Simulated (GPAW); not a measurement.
# TlBr (honeycomb monolayer): G0W0 with GPAW, start to end, part 2 of 2

How does a plane-wave GW calculation on TlBr (honeycomb monolayer) run from the first input to the gap?

GPAW 26.7.0; PBE and many-body steps on it, plane waves. Known limits of the many-body steps: not at the basis limit; no spin-orbit coupling.

So far. Step 3 (Ground state): The gap is indirect, with the least direct gap 0.27 eV higher. Step 4 (Empty states on the mesh, 6×6×1 mesh, 453 bands): On this mesh the gap is 3.271 eV.

## 5. Screening and self-energy, 6×6×1 mesh, 205 bands, screening to 48 eV

G0W0 replaces the xc potential by the self-energy, built once from these orbitals. Only a window of levels is corrected, while the sums run over the empty bands that the input names.

This step: G0W0 on PBE, plane waves, PAW.

The input, run.py:

```python
import json
import numpy as np
from gpaw.mpi import world
from gpaw.response.g0w0 import G0W0

gw = G0W0('full.gpw',
    filename='gw',
    kpts=[0, 4, 6],
    bands=(8, 12),
    ecut=48,
    nbands=205,
    truncation='2D',
    integrate_gamma='sphere',
    q0_correction=True,
    frequencies={'type': 'nonlinear', 'domega0': 0.15, 'omega2': 15.0},
    eta=0.1,
    nblocksmax=True)
gw.calculate()
res = {mode: {k: v for k, v in r.items() if k != 'sigma_eskwn'}
       for mode, r in gw.all_results.items()}

if world.rank == 0:
    with open('result.json', 'w') as f:
        json.dump(res, f, default=lambda x: x.tolist())
```

Started as:

```sh
$ mpirun -n 4 gpaw python run.py
```

Numbers of over 12 decimals in the logs are rounded to 6 here.

What it wrote:

```text
Using integrator: PointIntegrator
NonLinearFrequencyDescriptor(from 0.000 to 63.793 eV, 155 points)
Nonperiodic BCs:  [False False  True]
Using integrator: PointIntegrator
NonLinearFrequencyDescriptor(from 0.000 to 63.793 eV, 155 points)
Nonperiodic BCs:  [False False  True]
Applying analytical 2D correction to W:
    Evaluating Gamma point contribution to W on a 15x15x1 grid
  ___  _ _ _
 |   || | | |
 | | || | | |
 |__ ||_____|
 |___|

BZ k-points: Symmetries present (total): 6

  [... matrices ...]
36 k-points: 6 x 6 x 1 Monkhorst-Pack grid + [1/12,1/12,0.000000]
7 k-points in the irreducible part of the Brillouin zone
       k-points in crystal coordinates                weights
   0:     0.00000000    0.00000000    0.00000000          1/36
   1:     0.16666667    0.00000000    0.00000000          6/36
   2:     0.33333333   -0.16666667    0.00000000          6/36
   3:     0.33333333    0.00000000    0.00000000          6/36
   4:     0.33333333    0.33333333    0.00000000          2/36
   5:     0.50000000    0.33333333    0.00000000         12/36
   6:     0.50000000    0.50000000    0.00000000          3/36

Distributing spins, k-points and bands (1 x 3 x 4) over 1 process
Number of blocks: 4

Quasi particle states:
k-points (IBZ indices): [0, 4, 6]
Band range: (8, 12)
  [... matrices ...]
Computational parameters:
Plane wave cut-off: 48 eV
Number of bands: 205
Coulomb cutoff: 2D
Broadening: 0.1 eV

fxc modes: GW
Kernel: RPA
Using full-frequency real axis integration
Summing all q:

Calculating screened Coulomb potential
2D Coulomb truncation
NonLinearFrequencyDescriptor(from 0.000 to 63.793 eV, 155 points)
Removing empty qpoint cache files...

Calculating chi0 body with:
    Ground state adapter containing:
    Number of spins: 1
    Number of kpoints: 36
    Number of irreducible kpoints: 7
    Number of completely occupied states: 10
    Number of partially occupied states: 10
    Occupied states memory: 6.229248046875 M / cpu

    Linear response parametrization:
    q_c: [1.3877787807814457e-17, 1.3877787807814457e-17, 0.0]
    Number of frequency points: 155
    Planewave cutoff: 48.0
    Number of bands: 205
    Number of planewaves: 187
    Broadening (eta): 0.1
    comm.size: 4
    kncomm.size: 1
    blockcomm.size: 4

    Memory estimate of potentially large arrays:
        chi0_wGG: 20.676403 M / cpu
Integrating chi0 body.

Symmetries of q_c:
    Direct symmetries (Uq -> q): 6
    Indirect symmetries (TUq -> q): 6
In total 12 allowed symmetries.

  [... matrices ...]
7 groups of equivalent kpoints. 80.555556% reduction.

Integral kind: spectral function
Integrating chi0 head and wings.

Symmetries of q_c:
    Direct symmetries (Uq -> q): 6
    Indirect symmetries (TUq -> q): 6
In total 12 allowed symmetries.

  [... matrices ...]
7 groups of equivalent kpoints. 80.555556% reduction.

Integral kind: spectral function wings

Calculating chi0 body with:
    Ground state adapter containing:
    Number of spins: 1
    Number of kpoints: 36
    Number of irreducible kpoints: 7
    Number of completely occupied states: 10
    Number of partially occupied states: 10
[... the further q-points ...]

Results:
f:      Occupation numbers
eps:     KS-eigenvalues [eV]
vxc:     KS vxc [eV]
exx:     Exact exchange [eV]
sigma:   Self-energies [eV]
dsigma:  Self-energy derivatives
Z:       Renormalization factors
qp:      QP-energies [eV]

k-point 0 (0): (0.000, 0.000, 0.000)                GW
band       f     eps     vxc     exx   sigma  dsigma       Z      qp
                                                                   GW
   8   1.000  -4.808 -15.166 -18.921   1.964  -0.324   0.755  -6.160
   9   1.000  -4.432 -14.267 -18.018   1.833  -0.307   0.765  -5.899
  10   0.000  -0.334  -7.628  -4.493  -1.690  -0.201   0.833   0.868
  11   0.000   1.062 -10.140  -6.258  -2.132  -0.222   0.818   2.494

k-point 1 (4): (0.333, 0.333, 0.000)                GW
band       f     eps     vxc     exx   sigma  dsigma       Z      qp
                                                                   GW
   8   1.000  -4.567 -14.502 -18.500   2.038  -0.318   0.759  -6.054
   9   1.000  -3.605 -15.504 -18.149   1.142  -0.276   0.784  -4.784
  10   0.000   0.183  -8.747  -5.099  -1.958  -0.232   0.812   1.554
  11   0.000   0.735  -9.644  -5.986  -2.044  -0.231   0.812   2.046

k-point 2 (6): (0.500, 0.500, 0.000)                GW
band       f     eps     vxc     exx   sigma  dsigma       Z      qp
                                                                   GW
   8   1.000  -4.669 -14.188 -18.071   1.938  -0.331   0.751  -6.130
   9   1.000  -3.853 -15.085 -17.944   1.241  -0.281   0.781  -5.117
  10   0.000  -0.317  -7.925  -4.553  -1.909  -0.198   0.835   0.905
  11   0.000   0.777  -9.583  -6.095  -1.885  -0.219   0.821   2.093
```

Run time: 2.2 min. Hardware: 4 MPI ranks of Arm Neoverse V1, shared host; peak memory 2.1 GiB; 8.9 min of CPU time.

This step gave:

| Quantity | Value |
| --- | --- |
| G0W0 gap on the points computed | 5.652 eV |
| least direct G0W0 gap on the computed points | 6.021 eV |
| Z at the valence top | 0.7838 |
| Z at the conduction bottom | 0.8330 |
| starting gap on the mesh | 3.271 eV |
| k of the valence top | 0.3333, 0.3333, 0 |
| k of the conduction bottom | 0, 0, 0 |

The gap on the mesh goes from 3.27 eV to 5.65 eV, a correction of +2.38 eV.

Limits: finite bands, cutoff and mesh; no spin-orbit coupling. v1 is the top filled band, c1 the lowest empty one. Levels before and after the correction, in eV, zero at the valence-band top of each column:

```
           conduction bottom  valence top
Kohn-Sham               3.27         0.00
     G0W0               5.65         0.00
```

```
                        level  energy (eV)
Kohn-Sham                Γ v2       -1.203
Kohn-Sham                Γ v1       -0.827
Kohn-Sham                Γ c1        3.271
Kohn-Sham                Γ c2        4.667
Kohn-Sham  (0.333 0.333 0) v2       -0.962
Kohn-Sham  (0.333 0.333 0) v1        0.000
Kohn-Sham  (0.333 0.333 0) c1        3.788
Kohn-Sham  (0.333 0.333 0) c2        4.340
     G0W0                Γ v2       -1.376
     G0W0                Γ v1       -1.115
     G0W0                Γ c1        5.652
     G0W0                Γ c2        7.278
     G0W0  (0.333 0.333 0) v2       -1.270
     G0W0  (0.333 0.333 0) v1        0.000
     G0W0  (0.333 0.333 0) c1        6.338
     G0W0  (0.333 0.333 0) c2        6.830
```

## 6. Where the time went

Times are wall times on 4 MPI ranks of Arm Neoverse V1, shared host, good to a factor of about two.

```
                     step     time  share  memory (GiB)
               relaxation     55 s    9 %           1.2
             ground state    7.2 s    1 %          0.82
 empty states on the mesh  6.4 min   66 %            11
screening and self-energy  2.2 min   23 %           2.1
```

## 7. Outcome

```json
{"PBE gap": "3.27 eV, indirect", "G0W0 gap on the mesh": "5.65 eV", "GW settings": "6×6×1 mesh, 205 bands, screening to 48 eV, full frequency, Hilbert transform", "known limits": "not at the basis limit; no spin-orbit coupling"}
```

What this shows: G0W0 moves the gap on the mesh from 3.27 eV to 5.65 eV (+2.38 eV), with Z of 0.78 and 0.83 at the edges. Only 3 of the mesh's irreducible points were corrected, so a valley elsewhere could overtake. The dearest step here is «empty states on the mesh». Bands and cutoff are finite, so the gap is not at the basis limit. The miss can reach some tenths of an eV and take either sign; the mesh is an error of its own. These stock PAW sets were not made for GW; the filled d or f shell of Br lies in the frozen core, which bears on start and correction. In the G0W0 run levels were corrected at 3 k points alone, so a gap called «on the mesh» is the least over those, and an edge elsewhere would be missed. Where an edge is built on 6p states of lead, bismuth or thallium, scalar-relativistic gaps usually stand too wide, by a few tenths to over one eV. The many-body steps are scalar-relativistic: spin-orbit coupling is not in them.

[Paths, hosts, dates, memory and timing lines, banners, echoed tables and standing remarks are left out of the program output.]

[Logs are printed without paths, hosts, clocks, repeated set-up lines and the standing remarks that a program may print on its own settings, such as how far it seeks lower states.]

[Runs of the session that timed out or met a known fault of the program may be left out.]

[Hosts, paths, dates, database ids (printed as entryN), source tags and the programs' standing remarks are cut or masked in the printed files.]
